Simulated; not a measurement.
# 1T-MnSeTe monolayer in a perpendicular field, part 2 of 2

Aim: how the 1T-MnSeTe monolayer screens a field along its normal, and what the field does to its bands. A positive field points along +c.

Plane-wave DFT, PBE-D3(BJ), built-in PAW (set soft_1); PAW set soft_1.

So far. Step 2 (Relaxation): The lattice constant a goes from 3.637 to 3.617 Å.

## 3. Single point, field 0

A sawtooth potential applies the field, turning back in the middle of the vacuum. With the dipole correction the typed value is the field outside the slab. The induced dipole is small, so the SCF threshold is tight.

The cell differs from the one that the last finished run ended in (c 36.820 → 21.074 Å).

File input.yaml:

```yaml
crystal:
  lattice:
    - [3.6169385177, 0.0, 0.0]
    - [-1.8084692589, 3.1323606403, 0.0]
    - [0.0, 0.0, 21.074198249]
  atoms:
    - { symbol: Te, position: [0.6666666667, 0.3333333333, 0.42706251], spin: -0.1 }
    - { symbol: Mn, position: [0.0, 0.0, 0.5092714414], spin: 2.98 }
    - { symbol: Se, position: [0.3333333333, 0.6666666667, 0.57293749], spin: -0.06 }
magnetization:
  spin_polarized: true
kpoints:
  mp_grid: { grid: [18, 18, 1] }
  band_path:
    path: [[0, 0, 0], [0.5, 0, 0], [0.33333333, 0.33333333, 0], [0, 0, 0]]
    npoints: 16
hamiltonian:
  xc: pbe
  dispersion: d3bj
  pseudopotentials: { kind: paw, paw: { folder: soft_1 } }
scf:
  occupations: { method: fermi_dirac, width: 0.02585 }
  convergence: { dr2_threshold: 1.0e-10 }
efield:
  axis: 3
  dipole_correction: true
  ramp_position: 0.97
  ramp_width: 0.06
  amplitude: 0
output:
  dos: { projected: true, e_range: [-6, 5] }
  write_potential: true
  write_density: true
  volumetric_format: npy
  elf: true
```

The run is started by

```
$ dft run input.yaml --threads 2 --pin off --max-ram 3072MiB --backend cpu --events-out ev --progress --plain --runs-dir out
```

Numbers of over 12 decimals in the logs are rounded to 6 here.

The log of the run:

```text
[...]
Crystal: 3 atoms, lattice volume = 238.761 Å³
Basis set: ecut = 420 eV, 4619 PW (Γ)
Bands: 31, of which v1, the nominal top of the filled ones, is band 24 counted from 1 (23 counted from 0)
Symmetry: 6 space group operations
k-points: 37 of 324 (time reversal used)
[...]
Starting moments: Σ|m| = 3.14 μB on 3 of 3 sites
[...]
SCF iter   1: F=—  HF=-16349.179519 eV  |F-HF|=—  |Δ(HF+E_count)|=         —  Δρ=1.07e-2 (↑1.07e-2 ↓9.16e-3)  dr2=1.01e0  dr2_m=1.32e-1  M=2.737 μB ∫|m|=3.347 μB  β_m=1.00  ethr=2.00e-3  p=-0.000 e·Å  D=-5.44e-7 V/Å  ΔV_dip=0.00 eV  dr2_dipole=4.22e-2  V_vac-E_F(+/−)=5.31/5.31 eV  ⟨swp⟩=1.0  Hψ=16222  notcnv=0
[...]
efield: sawtooth ramp at fractional position 0.9700 (set: `efield.ramp_position`, or a place that a band, a saddle search or an elastic batch's reference lends), width 0.0600; the density the first Hamiltonian is built on has a dipole p = -0.000 e·Å; the dipole correction subtracts the counter field D = -5.44e-7 V/Å, which shifts the + side's vacuum level by +0.00 eV against the − side's; the planar-averaged density in the ramp window peaks in size at 6.8e-6 e/Å³
[...]
SCF iter   2: F=—  HF=-16349.460508 eV  |F-HF|=—  |Δ(HF+E_count)|=   2.81e-1  Δρ=5.38e-3 (↑5.38e-3 ↓4.57e-3)  dr2=1.98e-1  dr2_m=2.06e-2  M=2.871 μB ∫|m|=3.475 μB  β_m=0.42  ethr=2.00e-3  p=-0.022 e·Å  D=-1.68e-2 V/Å  ΔV_dip=0.35 eV  dr2_dipole=6.05e-3  V_vac-E_F(+/−)=5.03/4.68 eV  ⟨swp⟩=3.3  Hψ=4100  notcnv=0  defer=37
density mixer auto → msr1: a metal under ldos (density of states about μ 0.96 of a free-electron gas's, 30 screened modes)
SCF iter   3: F=—  HF=-16349.791128 eV  |F-HF|=—  |Δ(HF+E_count)|=   3.31e-1  Δρ=2.91e-3 (↑2.91e-3 ↓2.68e-3)  dr2=1.39e-2  dr2_m=1.19e-2  M=2.970 μB ∫|m|=3.550 μB  β_m=0.63  ethr=4.22e-4  p=-0.034 e·Å  D=-2.60e-2 V/Å  ΔV_dip=0.55 eV  dr2_dipole=1.25e-5  V_vac-E_F(+/−)=4.92/4.37 eV  ⟨swp⟩=3.3  Hψ=3692  notcnv=0  defer=158
[...]
SCF iter  13: F=-16349.903535 eV  HF=-16349.903535 eV  |F-HF|=1.09e-11  |Δ(HF+E_count)|=  1.82e-11  Δρ=2.14e-8 (↑5.77e-9 ↓2.14e-8)  dr2=2.07e-12  dr2_m=2.81e-13  M=3.009 μB ∫|m|=3.544 μB  ethr=1.00e-12  p=-0.038 e·Å  D=-2.92e-2 V/Å  ΔV_dip=0.61 eV  dr2_dipole=1.12e-15  V_vac-E_F(+/−)=5.09/4.47 eV  ⟨swp⟩=9.8  Hψ=8977  notcnv=0
[...]
SCF 1 converged in 13 iterations: F = -16349.903535 eV  dr2 = 2.07e-12
[...]
NSCF: frozen V_eff on 49 k-points
efield: sawtooth ramp at fractional position 0.9700 (kept from the solve that this one continues, or follows in the run), width 0.0600; the density the first Hamiltonian is built on has a dipole p = -0.038 e·Å; the dipole correction subtracts the counter field D = -2.92e-2 V/Å, which shifts the + side's vacuum level by +0.61 eV against the − side's; the planar-averaged density in the ramp window peaks in size at 6.9e-6 e/Å³
SCF converged after 13 iterations
Magnetization: 3.0088 μB (25.0044 up, 21.9956 down)
Absolute magnetization: 3.5444 μB (∫|ρ↑−ρ↓|, with the PAW one-centre terms)
[...]
Per-site moments (μB) at R_I (Å): [(-0.101540, 1.119256), (3.017815, 1.023876), (-0.057497, 1.023876)]
Free energy (F): -16349.903535 eV
[...]
Internal energy: -16349.900080 eV  (E = F + TS)
E sigma→0 (E₀):  -16349.901807 eV
Entropy (-TS):   -0.003456 eV (-1.152 meV/atom)
Fermi energy:    -0.384255 eV
Dipole field:    D = -0.029156 V/Å  (p = -0.038471 e·Å, saw-weighted, corrected)
Work function:   Φ+ = 5.0882 eV   Φ− = 4.4737 eV
Levels:          The Fermi level and band energies are counted from a zero that moves with the ramp; work functions are not
[...]
--- Band table (eV; the first three rows and the last of 74) ---
  k-point 0 ↑: bands = [... 20 lower, -3.1061, -2.9144, -1.6264, 0.1396, 0.1396, 1.6490, 1.6490, 3.3313, ... 3 higher]
  k-point 1 ↑: bands = [... 20 lower, -3.1208, -2.8900, -1.6009, -0.0596, 0.0933, 1.3729, 1.5988, 3.4064, ... 3 higher]
  k-point 2 ↑: bands = [... 20 lower, -3.1600, -2.8605, -1.5481, -0.5228, -0.0456, 0.7588, 1.4747, 3.5907, ... 3 higher]
  k-point 36 ↓: bands = [... 20 lower, -2.7058, -2.6505, 0.3668, 0.5069, 0.5341, 1.0480, 1.6237, 4.5680, ... 3 higher]
```

The job ended after 67 s (2 threads of Arm Neoverse V1, shared host; peak memory 0.87 GiB).

In the SCF lines HF is the Harris–Foulkes energy and dr2 the Hartree energy of the density residual, in eV; the loop may stop once dr2 is under the threshold and the program's other checks hold. Hψ counts applications of the Hamiltonian.

This step gave:

- energy at zero smearing: -16349.9018 eV
- total moment: 3.009 μB
- site moments: -0.1015, 3.018, -0.05750 μB
- work function, upper face: 5.088 eV
- work function, lower face: 4.474 eV
- dipole along the normal: -0.03847 e·Å
- step between the vacuum levels: 0.6145 eV

Running mean over a fixed 2.8 Å (it still follows the layers) of the planar mean; the ramp of the sawtooth is left out. Electron's electrostatic potential energy less the Fermi level against z:

z (Å), electron's electrostatic potential energy less the Fermi level (eV) and a bar from the least value:
```
      3.0       4.47 #############################
      3.5       4.47 #############################
      4.0       4.47 #############################
      4.5       4.47 #############################
      5.0       4.47 #############################
      5.5       4.45 ############################
      6.0       4.38 ############################
      6.5       4.10 ############################
      7.0       2.99 #########################
      7.5       1.03 ####################
      8.0      -0.94 ################
      8.5      -2.83 ###########
      9.0      -4.54 #######
      9.5      -6.72 ##
     10.0      -7.46 
     10.5      -7.16 #
     11.0      -6.33 ###
     11.5      -5.63 ####
     12.0      -3.65 #########
     12.5      -0.92 ################
     13.0       1.23 #####################
     13.5       2.74 ########################
     14.0       4.02 ###########################
     14.5       4.83 #############################
     15.0       5.03 ##############################
     15.5       5.07 ##############################
     16.0       5.08 ##############################
     16.5       5.09 ##############################
     17.0       5.09 ##############################
     17.5       5.09 ##############################
     18.0       5.09 ##############################
```

The density of states has structure finer than the step of the table below, so its rows give means over 0.25 eV, whole bins alone (the curve runs from -6 to 1.99 eV). Peaks (eV: height): total -4.650: 7.01, -4.320: 7.03, -3.600: 12.0, -2.530: 8.58, -2.330: 8.43, 0.890: 12.4, 1.090: 11.8; up -4.650: 6.24, -4.320: 4.26, -3.600: 11.5, -2.550: 6.09, -2.330: 6.53, -2.060: 5.10, 0.890: 5.93; down -4.350: 3.77, -3.160: 2.91, -2.390: 4.96, 0.420: 3.53, 0.860: 7.90, 1.090: 10.9, 1.660: 3.22.

Table of density of states by energy, zero at the Fermi level; means over each step; values in states/eV a cell:

| energy (eV) | total | up | down |
| --- | --- | --- | --- |
| -5.75 | 0.371 | 0.371 | 0 |
| -5.50 | 0.759 | 0.530 | 0.228 |
| -5.25 | 1.17 | 0.691 | 0.482 |
| -5.00 | 1.59 | 1.02 | 0.564 |
| -4.75 | 2.88 | 2.08 | 0.809 |
| -4.50 | 3.19 | 1.54 | 1.66 |
| -4.25 | 3.71 | 1.43 | 2.29 |
| -4.00 | 1.70 | 1.07 | 0.630 |
| -3.75 | 3.89 | 3.27 | 0.619 |
| -3.50 | 3.64 | 3.15 | 0.493 |
| -3.25 | 2.24 | 1.03 | 1.21 |
| -3.00 | 4.11 | 2.31 | 1.81 |
| -2.75 | 4.26 | 2.44 | 1.82 |
| -2.50 | 5.96 | 3.22 | 2.74 |
| -2.25 | 3.62 | 1.91 | 1.72 |
| -2.00 | 3.46 | 2.16 | 1.30 |
| -1.75 | 2.46 | 1.25 | 1.21 |
| -1.50 | 3.23 | 1.69 | 1.54 |
| -1.25 | 2.86 | 1.55 | 1.31 |
| -1.00 | 1.20 | 0.743 | 0.455 |
| -0.75 | 1.02 | 0.693 | 0.324 |
| -0.50 | 0.840 | 0.593 | 0.247 |
| -0.25 | 0.559 | 0.371 | 0.188 |
| 0.00 | 1.50 | 1.01 | 0.485 |
| 0.25 | 2.70 | 1.37 | 1.34 |
| 0.50 | 3.28 | 1.35 | 1.93 |
| 0.75 | 2.97 | 1.53 | 1.44 |
| 1.00 | 7.56 | 1.68 | 5.88 |
| 1.25 | 1.89 | 1.01 | 0.885 |
| 1.50 | 1.84 | 0.501 | 1.34 |
| 1.75 | 2.08 | 0.315 | 1.76 |

Projected DOS per atom over height of the atomic layer and energy from the Fermi level. Layers: Te Mn Se from below.

Ten even steps from '0' (0.07 states/eV) to '9' (3.49 states/eV), each cell a mean:
```
120
120
291
261
151
011
000
000
201
322
222
242
293
262
121
163
121
314
323
101
000
000
```
Columns: height of the atomic layer (Å) from 9 to 12.1 (not evenly spaced); rows upwards: energy from the Fermi level (eV) from -5.96 to 1.96.

Projected DOS per atom, spin up over height of the atomic layer and energy from the Fermi level. Layers: Te Mn Se from below.

Ten even steps from '0' (0.05 states/eV) to '9' (2.35 states/eV), each cell a mean:
```
000
100
111
221
112
011
000
000
101
222
121
141
290
180
020
193
021
111
223
111
000
000
```
Columns: height of the atomic layer (Å) from 9 to 12.1 (not evenly spaced); rows upwards: energy from the Fermi level (eV) from -5.96 to 1.96.

Projected DOS per atom, spin down over height of the atomic layer and energy from the Fermi level. Layers: Te Mn Se from below.

Ten even steps from '0' (0.00 states/eV) to '9' (3.18 states/eV), each cell a mean:
```
031
020
190
050
050
010
000
000
100
201
101
211
123
112
101
000
101
203
101
000
000
000
```
Columns: height of the atomic layer (Å) from 9 to 12.1 (not evenly spaced); rows upwards: energy from the Fermi level (eV) from -5.96 to 1.96.

Deep bands are left out, so band numbers here count from the lowest band kept and differ from the log's. Electronic bands along the path, in eV, zero at the Fermi level; # counts the bands kept:

| point | up #8 | up #9 | up #10 | up #11 | down #5 | down #6 | down #7 | down #8 |
| --- | --- | --- | --- | --- | --- | --- | --- | --- |
| Γ | 0.52 | 0.52 | 2.03 | 2.03 | 0.15 | 0.15 | 0.69 | 0.69 |
| halfway | -1.13 | -0.34 | 0.19 | 1.53 | -1.34 | -0.86 | 0.22 | 1.03 |
| M | -2.00 | -1.43 | 0.80 | 1.31 | -2.26 | -1.31 | 0.00 | 0.85 |
| halfway | -2.04 | -1.57 | 0.25 | 0.85 | -2.29 | -2.20 | 0.48 | 0.89 |
| K | -1.90 | -1.77 | -0.08 | 0.75 | -2.32 | -2.27 | 0.75 | 0.89 |
| halfway | -1.53 | -0.68 | 0.40 | 0.80 | -1.68 | -1.32 | 0.47 | 0.89 |
| Γ | 0.52 | 0.52 | 2.03 | 2.03 | 0.15 | 0.15 | 0.69 | 0.69 |

Spin density in the ca plane at fractional y = 0.000, with atoms of Mn within 0.2 Å of it.

Ten even steps from '0' (0.0 e/Å³) to '9' (5.3 e/Å³), each cell a mean:
```
00000000000000000002630000000000000000000000
00000000000000000000100000000000000000000000
00000000000000000000000000000000000000000000
00000000000000000000000000000000000000000000
00000000000000000000000000000000000000000000
00000000000000000000000000000000000000000000
00000000000000000000000000000000000000000000
00000000000000000001210000000000000000000000
00000000000000000014961000000000000000000000
```
Columns run along c (16.0 Å, from fractional 0.16 to 0.92 of the cell), rows up along a (3.6 Å). Atoms in or near the plane, at fractional coordinates: Mn at (0.51, 0.00).

ELF in the ca plane at fractional y = 0.000, with atoms of Mn within 0.2 Å of it. It is the smooth field of the valence electrons, not physical close to the nuclei.

Ten even steps from '0' (0.00) to '9' (0.76), each cell a mean:
```
00000000000000122236874111000000000000000000
00000000000123455423432343210000000000000000
00000000001357777752125787642000000000000000
00000000013688876763247899874200000000000000
00000000013689866763258899975210000000000000
00000000012578877763237888763100000000000000
00000000000235667632223565421000000000000000
00000000000011234325653222100000000000000000
00000000000000112137984111000000000000000000
```
Columns run along c (16.0 Å, from fractional 0.16 to 0.92 of the cell), rows up along a (3.6 Å). Atoms in or near the plane, at fractional coordinates: Mn at (0.51, 0.00).

Valence density in the ca plane at fractional y = 0.000, with atoms of Mn within 0.2 Å of it. It is the smooth field of the valence electrons, not physical close to the nuclei.

Values in units of 1e0 e/Å³, 5 rows by 16 columns, each cell a mean:
```
0.0 0.0 0.0 0.0 0.0 0.0 0.1 0.2 3.2 5.3 0.2 0.0 0.0 0.0 0.0 0.0
0.0 0.0 0.0 0.0 0.0 0.0 0.1 0.3 0.3 0.3 0.3 0.1 0.0 0.0 0.0 0.0
0.0 0.0 0.0 0.0 0.0 0.0 0.2 0.4 0.2 0.2 0.4 0.1 0.0 0.0 0.0 0.0
0.0 0.0 0.0 0.0 0.0 0.0 0.1 0.3 0.4 0.5 0.2 0.1 0.0 0.0 0.0 0.0
0.0 0.0 0.0 0.0 0.0 0.0 0.0 0.1 5.2 8.8 0.1 0.0 0.0 0.0 0.0 0.0
```
Columns run along c (16.0 Å, from fractional 0.09 to 0.85 of the cell), rows up along a (3.6 Å). Atoms in or near the plane, at fractional coordinates: Mn at (0.51, 0.00).

The work function of the upper face is 5.09 eV.

## 4. Single point, field 0.1 V/Å

input.yaml: that of step 3 with these lines changed.

```diff
@@ -26,7 +26,6 @@
   dipole_correction: true
-  ramp_position: 0.97
-  ramp_width: 0.06
-  amplitude: 0
+  ramp_position: 0.9478
+  ramp_width: 0.0959
+  amplitude: 0.1
 output:
-  dos: { projected: true, e_range: [-6, 5] }
   write_potential: true
@@ -34,2 +33 @@
   volumetric_format: npy
-  elf: true
```

The log of the run:

```text
[...]
Crystal: 3 atoms, lattice volume = 238.761 Å³
Basis set: ecut = 420 eV, 4619 PW (Γ)
Bands: 31, of which v1, the nominal top of the filled ones, is band 24 counted from 1 (23 counted from 0)
Symmetry: 6 space group operations
k-points: 37 of 324 (time reversal used)
[...]
Starting moments: Σ|m| = 3.14 μB on 3 of 3 sites
[...]
k-point 1 ↑: bands = [... 20 lower, -3.1211, -2.8976, -1.5943, -0.0576, 0.0950, 1.3699, 1.5956, 3.2370, ... 3 higher]
  k-point 2 ↑: bands = [... 20 lower, -3.1604, -2.8665, -1.5447, -0.5199, -0.0442, 0.7564, 1.4718, 3.4054, ... 3 higher]
  k-point 36 ↓: bands = [... 20 lower, -2.7139, -2.6435, 0.3659, 0.5046, 0.5311, 1.0482, 1.6240, 4.5513, ... 3 higher]
[key lines of the parts left out:]
SCF converged after 14 iterations
Magnetization: 3.0087 μB (25.0043 up, 21.9957 down)
Free energy (F): -16349.901440 eV
Fermi energy:    -0.383641 eV
Dipole field:    D = -0.002592 V/Å  (p = -0.003419 e·Å, saw-weighted, corrected)
```

The job ended after 68 s (2 threads; peak memory 0.86 GiB; 2.2 min of CPU time).

The dipole is -0.00342 e·Å, 0.0351 e·Å from its value without field.

## 5. Single point, field -0.1 V/Å

input.yaml: that of step 4 with these lines changed.

```diff
@@ -28,3 +28,3 @@
   ramp_width: 0.0959
-  amplitude: 0.1
+  amplitude: -0.1
 output:
```

The log of the run:

```text
[...]
Crystal: 3 atoms, lattice volume = 238.761 Å³
Basis set: ecut = 420 eV, 4619 PW (Γ)
Bands: 31, of which v1, the nominal top of the filled ones, is band 24 counted from 1 (23 counted from 0)
Symmetry: 6 space group operations
k-points: 37 of 324 (time reversal used)
[...]
Starting moments: Σ|m| = 3.14 μB on 3 of 3 sites
[...]
k-point 1 ↑: bands = [... 20 lower, -3.1163, -2.8783, -1.6035, -0.0576, 0.0957, 1.3801, 1.6060, 3.5168, ... 3 higher]
  k-point 2 ↑: bands = [... 20 lower, -3.1555, -2.8506, -1.5475, -0.5216, -0.0429, 0.7654, 1.4817, 3.7195, ... 3 higher]
  k-point 36 ↓: bands = [... 20 lower, -2.6936, -2.6533, 0.3717, 0.5133, 0.5413, 1.0519, 1.6275, 4.5879, ... 3 higher]
[key lines of the parts left out:]
SCF converged after 13 iterations
Magnetization: 3.0088 μB (25.0044 up, 21.9956 down)
Free energy (F): -16349.909134 eV
Fermi energy:    -0.380758 eV
Dipole field:    D = -0.055703 V/Å  (p = -0.073499 e·Å, saw-weighted, corrected)
```

Wall time 68 s (2 threads); peak memory 0.87 GiB.

The dipole is -0.0735 e·Å, -0.0350 e·Å from its value without field.

## 6. Response, atoms held

This step: plane-wave DFT, PBE-D3(BJ), built-in PAW (set soft_1); response to a field along the normal, atoms held; PAW set soft_1.

The dipoles give the slope, and the difference of two potentials shows where the field is screened.

This step gave:

```
equivalent conductor thickness p/(ε₀AE) : 5.596 Å
distance between the outer atoms        : 3.074 Å
```

Dipole of the cell against applied field:

| applied field (V/Å) | dipole of the cell (e·Å) |
| --- | --- |
| -0.1000 | -0.0735 |
| 0.0000 | -0.0385 |
| 0.1000 | -0.00342 |

The total moment stays at 3.01 μB for applied field from -0.1 to 0.1 V/Å.

Local field over the applied field, running mean. From the potentials at -0.1 and 0.1 V/Å; running mean over 2.5 Å. The local field over applied field by z:

z (Å), local field over applied field and a bar:
```
     4.10      0.999 ##############################
     4.54      0.996 ##############################
     4.98      0.991 ##############################
     5.41      0.978 #############################
     5.85      0.950 #############################
     6.29      0.894 ###########################
     6.73      0.795 ########################
     7.17      0.658 ####################
     7.61      0.506 ###############
     8.05      0.352 ##########
     8.49      0.210 ######
     8.93      0.101 ###
     9.37      0.044 #
     9.81      0.021 
    10.24      0.008 
    10.83      0.013 
    11.27      0.035 #
    11.71      0.076 ##
    12.15      0.157 ####
    12.59      0.284 ########
    13.03      0.437 #############
    13.46      0.594 ##################
    13.90      0.741 ######################
    14.34      0.860 ##########################
    14.78      0.934 ############################
    15.22      0.971 #############################
    15.66      0.988 ##############################
    16.10      0.995 ##############################
    16.54      0.998 ##############################
    16.98      0.999 ##############################
```

Electrons, planar mean, per unit field. The induced electron density by z:

```
z (Å)  induced electron density (e/Å³ per V/Å)
  4.5                                   1.6e-5
  5.0                                   4.5e-5
  5.5                                   1.3e-4
  6.0                                   3.2e-4
  6.5                                   8.0e-4
  7.0                                  0.00177
  7.5                                  0.00311
  8.0                                  0.00300
  8.5                                   9.6e-4
  9.0                                   7.8e-4
  9.5                                   3.7e-4
 10.0                                  -4.6e-4
 10.5                                  -1.8e-4
 11.0                                   4.0e-4
 11.5                                  -3.2e-4
 12.0                                  -7.5e-4
 12.5                                 -0.00154
 13.0                                 -0.00346
 13.5                                 -0.00278
 14.0                                 -0.00136
 14.5                                  -5.6e-4
 15.0                                  -2.1e-4
 15.5                                  -7.5e-5
 16.0                                  -2.6e-5
 16.5                                  -8.5e-6
```

By hand: between -0.1 and 0.1 V/Å the dipole changes by 0.07008 e·Å, a slope of 0.3504 e·Å²/V. A perfect conductor of thickness t has p = ε₀AEt, so t = 180.95 × 0.3504 / 11.330 = 5.60 Å (e/ε₀ = 180.95 V·Å, A in Å²).

The induced dipole is that of a conductor 5.60 Å thick.

## 7. Outcome

| Item | Value |
| --- | --- |
| gap without field | none |
| work function, upper face | 5.09 eV |
| step between the vacuum levels | 0.614 eV |
| equivalent conductor thickness, atoms held | 5.60 Å |

**Reading.** The induced dipole equals that of a perfect conductor 5.60 Å thick, while the outer atoms lie 3.07 Å apart. The two faces differ: the vacuum level above lies 0.61 eV higher than the one below. There is no gap over 0.03 eV, with or without the field. For an open d or f shell that can be the fault of a semilocal functional without a Hubbard term. The magnetic order is the one reached from the typed start; other orders were not compared. Spin-orbit coupling is left out, which matters for the bands of elements this heavy.

[Logs are printed without paths, hosts, clocks, repeated set-up lines and the standing remarks that a program may print on its own settings, such as how far it seeks lower states.]

[Hosts, paths, dates, database ids (printed as entryN), source tags and the programs' standing remarks are cut or masked in the printed files.]

[Maps of the electrostatic potential energy from the program leave out the sawtooth potential of an applied field or a dipole correction, so their vacuum need not be flat; planar profiles and work functions include it.]

[The density of states shown here was stored with 400 of the rows of the run's finer table, so its peaks can read low, often by over a quarter, or be missed, and its means over a window can be off by a tenth or more.]
